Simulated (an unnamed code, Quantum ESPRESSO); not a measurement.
# Thickness dependence of honeycomb GaAs, part 3 of 8

Aim: screening, gap and ionisation potential of honeycomb GaAs against the number of layers.

Quantum ESPRESSO 7.5; plane-wave DFT, vdW-DF-cx, GBRV ultrasoft pseudopotentials made under PBE; geometry by the unnamed code with PAW datasets.

So far. Step 3 (Ground state, 1 layer: no field): The run needed 13 iterations to bring the estimated error under 1e-09 Ry; the largest force on any atom, held or free, is 0.01 eV/Å.

## 5. SCF with pw.x, 1 layer: field 0.1 V/Å

eamp is the field in Hartree atomic units (1 a.u. = 51.42 V/Å). With dipfield on, it is the field in the vacuum beside an isolated sheet. The run starts from the density of the one before.

Contents of n1.f1.in:

```
&control
  prefix = 'n1.f1'
  outdir = './out'
  pseudo_dir = './pseudo'
  calculation = 'scf'
  tprnfor = .true.
  tefield = .true.
  dipfield = .true.
/
&system
  ibrav = 0
  nat = 2
  ntyp = 2
  ecutwfc = 40
  ecutrho = 200
  input_dft = 'vdw-df-cx'
  occupations = 'smearing'
  smearing = 'fd'
  degauss = 0.004
  edir = 3
  emaxpos = 0.97
  eopreg = 0.04
  eamp = 0.00194469
  nbnd = 16
/
&electrons
  conv_thr = 1e-09
  mixing_beta = 0.4
  electron_maxstep = 120
  mixing_mode = 'plain'
  startingpot = 'file'
/
ATOMIC_SPECIES
  As  74.9216  as_pbe_v1.uspp.F.UPF
  Ga  69.7230  ga_pbe_v1.4.uspp.F.UPF
CELL_PARAMETERS angstrom
  4.04544219667708 0.00000000000000 -0.00000000000000
  -2.02272109833854 3.50345571186387 0.00000000000000
  -0.00000000000000 -0.00000000000000 17.58000000000000
ATOMIC_POSITIONS crystal
  As  0.666666666667 0.333333333333 0.483424268486
  Ga  0.333333333333 0.666666666667 0.516575731514
K_POINTS automatic
  6 6 1 0 0 0
```

Command:

```
$ cp -r out/n1.f0.save out/n1.f1.save
$ OMP_NUM_THREADS=1 mpirun -n 4 pw.x -nk 2 -in n1.f1.in > n1.f1.out
```

The log of the run:

```text
[banner, memory and clock lines left out]
Program PWSCF v.7.5 starts
[...]
number of electrons       =        24.00
     number of Kohn-Sham states=           16
     kinetic-energy cutoff     =      40.0000  Ry
     charge density cutoff     =     200.0000  Ry
[...]
number of k points=    20  Fermi-Dirac smearing, width (Ry)=  0.0040
[...]
Dense  grid:    80369 G-vectors     FFT dimensions: (  36,  36, 150)
[...]
The initial density is read from file :
[...]
negative rho (up, down):  3.745E-04 0.000E+00
[...]
Starting wfcs are   16 randomized atomic wfcs
[...]
negative rho (up, down):  3.742E-04 0.000E+00
[...]
estimated scf accuracy    <       0.00156819 Ry
[...]
negative rho (up, down):  3.741E-04 0.000E+00
[...]
estimated scf accuracy    <       0.00137763 Ry
[...]
negative rho (up, down):  3.743E-04 0.000E+00
[...]
estimated scf accuracy    <       0.00000244 Ry
[...]
negative rho (up, down):  3.745E-04 0.000E+00
[...]
estimated scf accuracy    <       0.00000063 Ry
[...]
negative rho (up, down):  3.746E-04 0.000E+00
[...]
estimated scf accuracy    <       0.00000004 Ry
[...]
negative rho (up, down):  3.747E-04 0.000E+00
[...]
estimated scf accuracy    <          6.9E-09 Ry
[...]
negative rho (up, down):  3.747E-04 0.000E+00
[...]
estimated scf accuracy    <          1.5E-09 Ry
[...]
negative rho (up, down):  3.747E-04 0.000E+00
[...]
Computed dipole along edir(3) :
        Dipole                0.1554 Ry au,          0.3951 Debye
        Dipole field          0.0012 Ry au,
        E field amplitude [Ha a.u.]:  1.9447E-03
        Potential amp.        0.0499 Ry
        Total length         31.8925 bohr
[...]
the Fermi energy is    -2.5681 ev
!    total energy              =    -454.61167409 Ry
     estimated scf accuracy    <          6.7E-11 Ry
     smearing contrib. (-TS)   =      -0.00000061 Ry
     internal energy E=F+TS    =    -454.61167349 Ry
[...]
one-electron contribution =   -1028.67910642 Ry
     hartree contribution      =     513.01960657 Ry
     xc contribution           =     -78.87803697 Ry
     ewald contribution        =     139.92628733 Ry
     electric field correction =      -0.00042399 Ry
     convergence has been achieved in   8 iterations
     negative rho (up, down):  3.747E-04 0.000E+00
[...]
Total force =     0.000195     Total SCF correction =     0.000080
[...]
```

This step gave:

| Item | Value |
| --- | --- |
| free energy | -6185.3069 eV |
| Fermi energy | -2.568 eV |
| dipole along the normal | 0.08226 e·Å |
| valence top, on the run's zero | -3.099 eV |
| conduction bottom, on the run's zero | -2.082 eV |
| gap by band count | 1.017 eV |

## 6. Potential by pp.x, 1 layer

Contents of n1.f1.pot.in:

```
&inputpp
  prefix = 'n1.f1'
  outdir = './out'
  filplot = 'n1.f1.pot.dat'
  plot_num = 11
/
```

Command:

```
$ OMP_NUM_THREADS=1 mpirun -n 4 pp.x -in n1.f1.pot.in > n1.f1.pot.out
```

Numbers from this step:

* slope of the potential above: 0.1000 eV/Å
* upper vacuum line continued to the top atoms, over the valence top: 4.780 eV
* slope of the potential below: 0.09992 eV/Å
* lower vacuum line continued to the bottom atoms, over the valence top: 5.772 eV

The slope in the vacuum is 0.100 eV/Å for an applied 0.10 V/Å, as it should be.

## 7. Band structure, 1 layer: no field

The density is frozen and the levels are solved along a path.

n1.f0.bands.in, as its differences from the input of step 5:

```diff
@@ -1,7 +1,6 @@
 &control
-  prefix = 'n1.f1'
+  prefix = 'n1.f0.bands'
   outdir = './out'
   pseudo_dir = './pseudo'
-  calculation = 'scf'
-  tprnfor = .true.
+  calculation = 'bands'
   tefield = .true.
@@ -22,3 +21,3 @@
   eopreg = 0.04
-  eamp = 0.00194469
+  eamp = 0.0
   nbnd = 16
@@ -26,7 +25,6 @@
 &electrons
-  conv_thr = 1e-09
+  conv_thr = 1e-07
   mixing_beta = 0.4
   electron_maxstep = 120
-  mixing_mode = 'plain'
-  startingpot = 'file'
+  mixing_mode = 'local-TF'
 /
@@ -42,3 +40,7 @@
   Ga  0.333333333333 0.666666666667 0.516575731514
-K_POINTS automatic
-  6 6 1 0 0 0
+K_POINTS crystal_b
+4
+  0.0000000000 0.0000000000 0.0000000000 12
+  0.5000000000 0.0000000000 0.0000000000 12
+  0.3333333333 0.3333333333 0.0000000000 12
+  0.0000000000 0.0000000000 0.0000000000 1
```

Command:

```
$ cp -r out/n1.f0.save out/n1.f0.bands.save
$ cp out/n1.f0.xml out/n1.f0.bands.xml
$ OMP_NUM_THREADS=1 mpirun -n 4 pw.x -nk 4 -in n1.f0.bands.in > n1.f0.bands.out
```

The log of the run:

```text
[banner, memory and clock lines left out]
Program PWSCF v.7.5 starts

          URL

     Presently no symmetry can be used with electric field

     IMPORTANT: XC functional enforced from input :
     Exchange-correlation= VDW-DF-CX
                           (   1   4  27   0   1   0   0)
     Any further DFT definition will be discarded
     Please, verify this is what you really want

     Atomic positions and unit cell read from directory:
     ./out/n1.f0.bands.save/

     G-vector sticks info

     bravais-lattice index     =            0
     lattice parameter (alat)  =       7.6448  a.u.
     unit-cell volume          =    1681.4273 (a.u.)^3
     number of atoms/cell      =            2
     number of atomic types    =            2
     number of electrons       =        24.00
     number of Kohn-Sham states=           16
     kinetic-energy cutoff     =      40.0000  Ry
     charge density cutoff     =     200.0000  Ry
     Exchange-correlation= VDW-DF-CX
                           (   1   4  27   0   1   0   0)

     celldm(1)=   7.644778  celldm(2)=   0.000000  celldm(3)=   0.000000
     celldm(4)=   0.000000  celldm(5)=   0.000000  celldm(6)=   0.000000

     crystal axes: (cart. coord. in units of alat)
               a(1) = (   1.000000   0.000000  -0.000000 )
               a(2) = (  -0.500000   0.866025   0.000000 )
               a(3) = (  -0.000000  -0.000000   4.345631 )

     reciprocal axes: (cart. coord. in units 2 pi/alat)
               b(1) = (  1.000000  0.577350  0.000000 )
               b(2) = (  0.000000  1.154701  0.000000 )
               b(3) = (  0.000000  0.000000  0.230116 )

     PseudoPot. # 1 for As read from file:
     ./pseudo/as_pbe_v1.uspp.F.UPF
     Pseudo is Ultrasoft + core correction, Zval =  5.0
     Generated by new atomic code, or converted to UPF format
     Using radial grid of  875 points,  6 beta functions with:
                l(1) =   0
                l(2) =   0
                l(3) =   1
                l(4) =   1
                l(5) =   2
                l(6) =   2
     Q(r) pseudized with  8 coefficients,  rinner =    1.300   1.300   1.300
                                                       1.300   1.300

     PseudoPot. # 2 for Ga read from file:
     ./pseudo/ga_pbe_v1.4.uspp.F.UPF
     Pseudo is Ultrasoft + core correction, Zval = 19.0
     Generated by new atomic code, or converted to UPF format
     Using radial grid of  871 points,  6 beta functions with:
                l(1) =   0
                l(2) =   0
                l(3) =   1
                l(4) =   1
                l(5) =   2
                l(6) =   2
     Q(r) pseudized with  8 coefficients,  rinner =    1.250   1.250   1.250
                                                       1.250   1.250

     atomic species   valence    mass     pseudopotential
     As                5.00    74.92160     As( 1.00)
     Ga               19.00    69.72300     Ga( 1.00)

     No symmetry found

   Cartesian axes

     site n.     atom                  positions (alat units)
         1        As     tau(   1) = (   0.5000000   0.2886751   2.1007836  )
         2        Ga     tau(   2) = (  -0.0000000   0.5773503   2.2448476  )

     number of k points=    37  Fermi-Dirac smearing, width (Ry)=  0.0040
                       cart. coord. in units 2pi/alat
        k(    1) = (   0.0000000   0.0000000   0.0000000), wk =   0.0540541
        k(    2) = (   0.0416667   0.0240563   0.0000000), wk =   0.0540541
        k(    3) = (   0.0833333   0.0481125   0.0000000), wk =   0.0540541
        k(    4) = (   0.1250000   0.0721688   0.0000000), wk =   0.0540541
        k(    5) = (   0.1666667   0.0962250   0.0000000), wk =   0.0540541
        k(    6) = (   0.2083333   0.1202813   0.0000000), wk =   0.0540541
        k(    7) = (   0.2500000   0.1443376   0.0000000), wk =   0.0540541
        k(    8) = (   0.2916667   0.1683938   0.0000000), wk =   0.0540541
        k(    9) = (   0.3333333   0.1924501   0.0000000), wk =   0.0540541
        k(   10) = (   0.3750000   0.2165064   0.0000000), wk =   0.0540541
        k(   11) = (   0.4166667   0.2405626   0.0000000), wk =   0.0540541
        k(   12) = (   0.4583333   0.2646189   0.0000000), wk =   0.0540541
        k(   13) = (   0.5000000   0.2886751   0.0000000), wk =   0.0540541
        k(   14) = (   0.4861111   0.3127314   0.0000000), wk =   0.0540541
        k(   15) = (   0.4722222   0.3367877   0.0000000), wk =   0.0540541
        k(   16) = (   0.4583333   0.3608439   0.0000000), wk =   0.0540541
        k(   17) = (   0.4444444   0.3849002   0.0000000), wk =   0.0540541
        k(   18) = (   0.4305556   0.4089564   0.0000000), wk =   0.0540541
        k(   19) = (   0.4166667   0.4330127   0.0000000), wk =   0.0540541
        k(   20) = (   0.4027778   0.4570690   0.0000000), wk =   0.0540541
        k(   21) = (   0.3888889   0.4811252   0.0000000), wk =   0.0540541
        k(   22) = (   0.3750000   0.5051815   0.0000000), wk =   0.0540541
        k(   23) = (   0.3611111   0.5292377   0.0000000), wk =   0.0540541
        k(   24) = (   0.3472222   0.5532940   0.0000000), wk =   0.0540541
        k(   25) = (   0.3333333   0.5773503   0.0000000), wk =   0.0540541
        k(   26) = (   0.3055556   0.5292377   0.0000000), wk =   0.0540541
        k(   27) = (   0.2777778   0.4811252   0.0000000), wk =   0.0540541
        k(   28) = (   0.2500000   0.4330127   0.0000000), wk =   0.0540541
        k(   29) = (   0.2222222   0.3849002   0.0000000), wk =   0.0540541
        k(   30) = (   0.1944444   0.3367877   0.0000000), wk =   0.0540541
        k(   31) = (   0.1666667   0.2886751   0.0000000), wk =   0.0540541
        k(   32) = (   0.1388889   0.2405626   0.0000000), wk =   0.0540541
        k(   33) = (   0.1111111   0.1924501   0.0000000), wk =   0.0540541
        k(   34) = (   0.0833333   0.1443376   0.0000000), wk =   0.0540541
        k(   35) = (   0.0555556   0.0962250   0.0000000), wk =   0.0540541
        k(   36) = (   0.0277778   0.0481125   0.0000000), wk =   0.0540541
        k(   37) = (   0.0000000   0.0000000   0.0000000), wk =   0.0540541

     Dense  grid:    80369 G-vectors     FFT dimensions: (  36,  36, 150)

     Smooth grid:    57541 G-vectors     FFT dimensions: (  32,  32, 135)

     The potential is recalculated from file :
     ./out/n1.f0.bands.save/charge-density

     negative rho (up, down):  3.745E-04 0.000E+00

     %%%%%%%%%%%%%%%%%%%%%%%%%%%%%%%%%%%%%%%%%%%%%%%%%%%%%%%%%%%%%%%%%%%%%%%%
     %                                                                      %
     % You are using vdW-DF, which was implemented by the Thonhauser group. %
[...]
-96.8571 -96.7531 -96.7531 -17.3914 -17.3121 -17.3114 -17.2565 -17.2561
   -14.2278  -5.6282  -3.5013  -3.2640  -1.8199   0.1419   1.6874   1.8577

          k = 0.0833 0.0481 0.0000 (  7191 PWs)   bands (ev):

   -96.8569 -96.7530 -96.7529 -17.3907 -17.3130 -17.3104 -17.2570 -17.2553
   -14.1795  -5.6688  -3.9787  -3.3628  -1.3485   0.2052   1.7139   1.8069

          k = 0.1250 0.0722 0.0000 (  7197 PWs)   bands (ev):

   -96.8570 -96.7530 -96.7529 -17.3897 -17.3142 -17.3088 -17.2578 -17.2539
   -14.0998  -5.8031  -4.3855  -3.5089  -0.9360   0.2962   1.6922   1.8890

          k = 0.1667 0.0962 0.0000 (  7203 PWs)   bands (ev):

   -96.8570 -96.7530 -96.7529 -17.3888 -17.3155 -17.3070 -17.2589 -17.2520
   -13.9902  -6.1087  -4.5936  -3.6829  -0.6785   0.3679   1.7610   2.0224

          k = 0.2083 0.1203 0.0000 (  7189 PWs)   bands (ev):

   -96.8571 -96.7529 -96.7529 -17.3885 -17.3164 -17.3051 -17.2601 -17.2495
   -13.8532  -6.5596  -4.6106  -3.8669  -0.5889   0.3799   1.8790   2.1671

          k = 0.2500 0.1443 0.0000 (  7187 PWs)   bands (ev):

   -96.8571 -96.7529 -96.7529 -17.3890 -17.3166 -17.3033 -17.2613 -17.2465
   -13.6926  -7.0659  -4.5165  -4.0470  -0.6275   0.3343   1.9317   2.3738

          k = 0.2917 0.1684 0.0000 (  7175 PWs)   bands (ev):

   -96.8571 -96.7529 -96.7529 -17.3902 -17.3162 -17.3018 -17.2625 -17.2433
   -13.5142  -7.5694  -4.3632  -4.2126  -0.7425   0.2264   1.9861   2.6398

          k = 0.3333 0.1925 0.0000 (  7165 PWs)   bands (ev):

   -96.8570 -96.7529 -96.7528 -17.3919 -17.3154 -17.3006 -17.2635 -17.2400
   -13.3271  -8.0375  -4.3562  -4.1784  -0.8945   0.0614   2.1169   2.9469

          k = 0.3750 0.2165 0.0000 (  7174 PWs)   bands (ev):

   -96.8570 -96.7529 -96.7529 -17.3938 -17.3144 -17.2997 -17.2644 -17.2371
   -13.1446  -8.4455  -4.4726  -3.9836  -1.0597  -0.1233   2.3326   3.2878

          k = 0.4167 0.2406 0.0000 (  7192 PWs)   bands (ev):

   -96.8570 -96.7530 -96.7529 -17.3955 -17.3135 -17.2991 -17.2650 -17.2347
   -12.9859  -8.7684  -4.5581  -3.8035  -1.2183  -0.2823   2.6111   3.6476

          k = 0.4583 0.2646 0.0000 (  7182 PWs)   bands (ev):

   -96.8570 -96.7530 -96.7529 -17.3966 -17.3129 -17.2988 -17.2653 -17.2332
   -12.8752  -8.9787  -4.6102  -3.6707  -1.3400  -0.3854   2.9097   3.8746

          k = 0.5000 0.2887 0.0000 (  7174 PWs)   bands (ev):

   -96.8570 -96.7530 -96.7529 -17.3970 -17.3127 -17.2986 -17.2654 -17.2327
   -12.8350  -9.0523  -4.6278  -3.6208  -1.3869  -0.4206   3.0823   3.7715

          k = 0.4861 0.3127 0.0000 (  7180 PWs)   bands (ev):

   -96.8570 -96.7529 -96.7529 -17.3968 -17.3127 -17.2987 -17.2654 -17.2328
   -12.8315  -9.0516  -4.6736  -3.6066  -1.3716  -0.3796   3.0843   3.7777

          k = 0.4722 0.3368 0.0000 (  7176 PWs)   bands (ev):

   -96.8570 -96.7529 -96.7529 -17.3963 -17.3128 -17.2989 -17.2652 -17.2330
   -12.8211  -9.0496  -4.7981  -3.5705  -1.3346  -0.2540   3.0889   3.7961

          k = 0.4583 0.3608 0.0000 (  7184 PWs)   bands (ev):

   -96.8570 -96.7530 -96.7529 -17.3955 -17.3129 -17.2992 -17.2651 -17.2335
   -12.8043  -9.0468  -4.9744  -3.5234  -1.2941  -0.0424   3.0908   3.8258

          k = 0.4444 0.3849 0.0000 (  7170 PWs)   bands (ev):

   -96.8570 -96.7530 -96.7529 -17.3945 -17.3131 -17.2995 -17.2648 -17.2341
   -12.7816  -9.0442  -5.1773  -3.4716  -1.2625   0.2479   3.0787   3.8564

          k = 0.4306 0.4090 0.0000 (  7180 PWs)   bands (ev):

   -96.8570 -96.7529 -96.7529 -17.3934 -17.3132 -17.2999 -17.2645 -17.2348
   -12.7538  -9.0429  -5.3872  -3.4173  -1.2440   0.6020   3.0342   3.7629

          k = 0.4167 0.4330 0.0000 (  7178 PWs)   bands (ev):

   -96.8570 -96.7530 -96.7529 -17.3922 -17.3134 -17.3003 -17.2642 -17.2355
   -12.7224  -9.0440  -5.5898  -3.3614  -1.2381   1.0029   2.9457   3.7011

          k = 0.4028 0.4571 0.0000 (  7184 PWs)   bands (ev):

   -96.8570 -96.7530 -96.7530 -17.3911 -17.3136 -17.3006 -17.2639 -17.2363
   -12.6888  -9.0486  -5.7742  -3.3047  -1.2431   1.4335   2.8302   3.7041

          k = 0.3889 0.4811 0.0000 (  7180 PWs)   bands (ev):

   -96.8570 -96.7530 -96.7529 -17.3900 -17.3137 -17.3009 -17.2636 -17.2370
   -12.6551  -9.0574  -5.9326  -3.2489  -1.2574   1.8707   2.7236   3.7483

          k = 0.3750 0.5052 0.0000 (  7168 PWs)   bands (ev):

   -96.8569 -96.7529 -96.7529 -17.3892 -17.3137 -17.3011 -17.2633 -17.2375
   -12.6237  -9.0698  -6.0589  -3.1970  -1.2780   2.2482   2.6946   3.8100

          k = 0.3611 0.5292 0.0000 (  7166 PWs)   bands (ev):

   -96.8570 -96.7529 -96.7529 -17.3887 -17.3138 -17.3013 -17.2631 -17.2379
   -12.5973  -9.0839  -6.1497  -3.1530  -1.3010   2.3776   2.9115   3.8623

          k = 0.3472 0.5533 0.0000 (  7168 PWs)   bands (ev):

   -96.8570 -96.7529 -96.7529 -17.3883 -17.3137 -17.3014 -17.2630 -17.2381
   -12.5792  -9.0961  -6.2036  -3.1223  -1.3203   2.3679   3.2026   3.8856

          k = 0.3333 0.5774 0.0000 (  7152 PWs)   bands (ev):

   -96.8569 -96.7529 -96.7529 -17.3882 -17.3137 -17.3014 -17.2629 -17.2382
   -12.5725  -9.1015  -6.2212  -3.1107  -1.3284   2.3585   3.3175   3.9009

          k = 0.3056 0.5292 0.0000 (  7168 PWs)   bands (ev):

   -96.8570 -96.7529 -96.7529 -17.3885 -17.3139 -17.3013 -17.2631 -17.2380
   -12.6042  -9.0684  -6.1567  -3.1645  -1.2834   2.3945   3.0813   3.6397

          k = 0.2778 0.4811 0.0000 (  7176 PWs)   bands (ev):

   -96.8570 -96.7530 -96.7529 -17.3890 -17.3144 -17.3010 -17.2633 -17.2378
   -12.7050  -8.9442  -5.9815  -3.3247  -1.1369   2.3881   2.7865   3.1983

          k = 0.2500 0.4330 0.0000 (  7200 PWs)   bands (ev):

   -96.8570 -96.7530 -96.7530 -17.3893 -17.3153 -17.3007 -17.2634 -17.2382
   -12.8690  -8.7101  -5.7225  -3.5595  -0.9079   2.1016   2.5261   3.0815

          k = 0.2222 0.3849 0.0000 (  7164 PWs)   bands (ev):

   -96.8569 -96.7529 -96.7529 -17.3892 -17.3163 -17.3006 -17.2632 -17.2394
   -13.0756  -8.3698  -5.4033  -3.8259  -0.6397   1.7349   2.1477   3.0775

          k = 0.1944 0.3368 0.0000 (  7164 PWs)   bands (ev):

   -96.8570 -96.7529 -96.7528 -17.3888 -17.3172 -17.3010 -17.2627 -17.2416
   -13.3007  -7.9387  -5.0446  -4.0900  -0.3868   1.3875   1.8182   2.7566

          k = 0.1667 0.2887 0.0000 (  7172 PWs)   bands (ev):

   -96.8570 -96.7529 -96.7529 -17.3882 -17.3176 -17.3020 -17.2618 -17.2445
   -13.5237  -7.4372  -4.6669  -4.3262  -0.2194   1.0765   1.5883   2.5105

          k = 0.1389 0.2406 0.0000 (  7189 PWs)   bands (ev):

   -96.8570 -96.7530 -96.7529 -17.3880 -17.3174 -17.3037 -17.2607 -17.2477
   -13.7297  -6.8919  -4.5098  -4.2909  -0.2090   0.8039   1.4846   2.3130

          k = 0.1111 0.1925 0.0000 (  7199 PWs)   bands (ev):

   -96.8570 -96.7530 -96.7529 -17.3883 -17.3164 -17.3057 -17.2595 -17.2507
   -13.9082  -6.3508  -4.5958  -3.9421  -0.3805   0.5692   1.4930   2.1065

          k = 0.0833 0.1443 0.0000 (  7195 PWs)   bands (ev):

   -96.8570 -96.7530 -96.7529 -17.3892 -17.3149 -17.3080 -17.2582 -17.2532
   -14.0525  -5.9159  -4.4934  -3.6436  -0.7171   0.3768   1.5748   1.9261

          k = 0.0556 0.0962 0.0000 (  7219 PWs)   bands (ev):

   -96.8570 -96.7531 -96.7530 -17.3904 -17.3134 -17.3099 -17.2572 -17.2550
   -14.1581  -5.6957  -4.1138  -3.4169  -1.1962   0.2351   1.6908   1.8024

          k = 0.0278 0.0481 0.0000 (  7243 PWs)   bands (ev):

   -96.8571 -96.7531 -96.7531 -17.3913 -17.3122 -17.3113 -17.2566 -17.2560
   -14.2224  -5.6314  -3.5713  -3.2763  -1.7497   0.1491   1.6932   1.8442

          k = 0.0000 0.0000 0.0000 (  7225 PWs)   bands (ev):

   -96.8571 -96.7530 -96.7530 -17.3917 -17.3117 -17.3117 -17.2564 -17.2564
   -14.2440  -5.6205  -3.2289  -3.2289  -2.0900   0.1204   1.6690   1.8992

     XML data file, pseudopotentials, collected wavefunctions

Note: The following floating-point exceptions are signalling: IEEE_UNDERFLOW_FLAG IEEE_DENORMAL
Note: The following floating-point exceptions are signalling: IEEE_UNDERFLOW_FLAG IEEE_DENORMAL
Note: The following floating-point exceptions are signalling: IEEE_UNDERFLOW_FLAG IEEE_DENORMAL
Note: The following floating-point exceptions are signalling: IEEE_UNDERFLOW_FLAG IEEE_DENORMAL
[key lines of the parts left out:]
Dipole field          0.0008 Ry au,
```

Read from the output:

- dipole along the normal: 0.05692 e·Å
- valence top, on the run's zero: -3.111 eV
- conduction bottom, on the run's zero: -2.090 eV
- gap by band count: 1.021 eV

(Part 3 of 8 ends here.)

[Logs are printed without paths, hosts, clocks, repeated set-up lines and the standing remarks that a program may print on its own settings, such as how far it seeks lower states.]

[Hosts, paths, dates, database ids (printed as entryN), source tags and the programs' standing remarks are cut or masked in the printed files.]

[Maps of the electrostatic potential energy from the unnamed code leave out the sawtooth potential of an applied field or a dipole correction, so their vacuum need not be flat; planar profiles and work functions include it.]
